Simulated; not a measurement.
Records of electronic-structure calculations.

```cif
data_pt
_symmetry_space_group_name_H-M 'P 1'
_symmetry_Int_Tables_number 1
_cell_length_a 2.7731
_cell_length_b 2.7731
_cell_length_c 63.5350
_cell_angle_alpha 90.000
_cell_angle_beta 90.000
_cell_angle_gamma 120.000
_cell_volume 423.14
loop_
_atom_site_label
_atom_site_type_symbol
_atom_site_fract_x
_atom_site_fract_y
_atom_site_fract_z
_atom_site_occupancy
Pt1 Pt 0.00000 0.00000 0.11018 1
Pt2 Pt 0.33333 0.66667 0.14581 1
Pt3 Pt 0.66667 0.33333 0.18145 1
Pt4 Pt 0.00000 0.00000 0.21709 1
Pt5 Pt 0.33333 0.66667 0.25273 1
Pt6 Pt 0.66667 0.33333 0.28836 1
Pt7 Pt 0.00000 0.00000 0.32400 1
Pt8 Pt 0.33333 0.66667 0.35964 1
Pt9 Pt 0.66667 0.33333 0.39528 1
Pt10 Pt 0.00000 0.00000 0.43092 1
Pt11 Pt 0.33333 0.66667 0.46655 1
Pt12 Pt 0.00000 0.00000 0.53345 1
Pt13 Pt 0.33333 0.66667 0.56908 1
Pt14 Pt 0.66667 0.33333 0.60472 1
Pt15 Pt 0.00000 0.00000 0.64036 1
Pt16 Pt 0.33333 0.66667 0.67600 1
Pt17 Pt 0.66667 0.33333 0.71164 1
Pt18 Pt 0.00000 0.00000 0.74727 1
Pt19 Pt 0.33333 0.66667 0.78291 1
Pt20 Pt 0.66667 0.33333 0.81855 1
Pt21 Pt 0.00000 0.00000 0.85419 1
Pt22 Pt 0.33333 0.66667 0.88982 1
_calc_subject 'Pt(111) / 4.25 Å vacuum / Pt(111) under bias'
_calc_method 'plane-wave DFT, PBE, PAW files; density and current solved under bias between two reservoirs (Landauer), atoms on ideal sites; PAW set soft_1 (and 2 further levels or steps)'
_calc_program 'unnamed code'
_calc_settings_of_one_run 'cutoff 420 eV, 8×8×1 k-mesh, Fermi-Dirac occupations, smearing width 0.1 eV, left face Pt(111), right face Pt(111), gap 4.25 A, plane to plane, PAW set soft 1'
_calc_cost '2 runs, 36 min in all on 4 threads of Arm Neoverse V2, shared host (the runs of this entry)'
_calc_notes 'The program’s warnings: xc potential rough in thin density. On every other k-point the current differs by up to 5.9 % (at 0.3 V), a sign, though no proof, that the mesh serves. Spin-orbit coupling is left out, which matters for Pt.'
_calc_conductance_at_0_v '1.9e14 S/m²'
_calc_current_density_at_0p3_v '5.33e13 A/m²'
_calc_current_density_at_0p6_v '1.07e14 A/m²'
_calc_current_density_at_1_v '1.77e14 A/m²'
_calc_current_density_at_1p5_v '2.66e14 A/m²'
_calc_current_density_at_2_v '3.57e14 A/m²'
_calc_voltage_drop_at_2_v '1.90 V'
```

[Logs are printed without paths, hosts, clocks, repeated set-up lines and the standing remarks that a program may print on its own settings, such as how far it seeks lower states.]

[Hosts, paths, dates, database ids (printed as entryN), source tags and the programs' standing remarks are cut or masked in the printed files.]
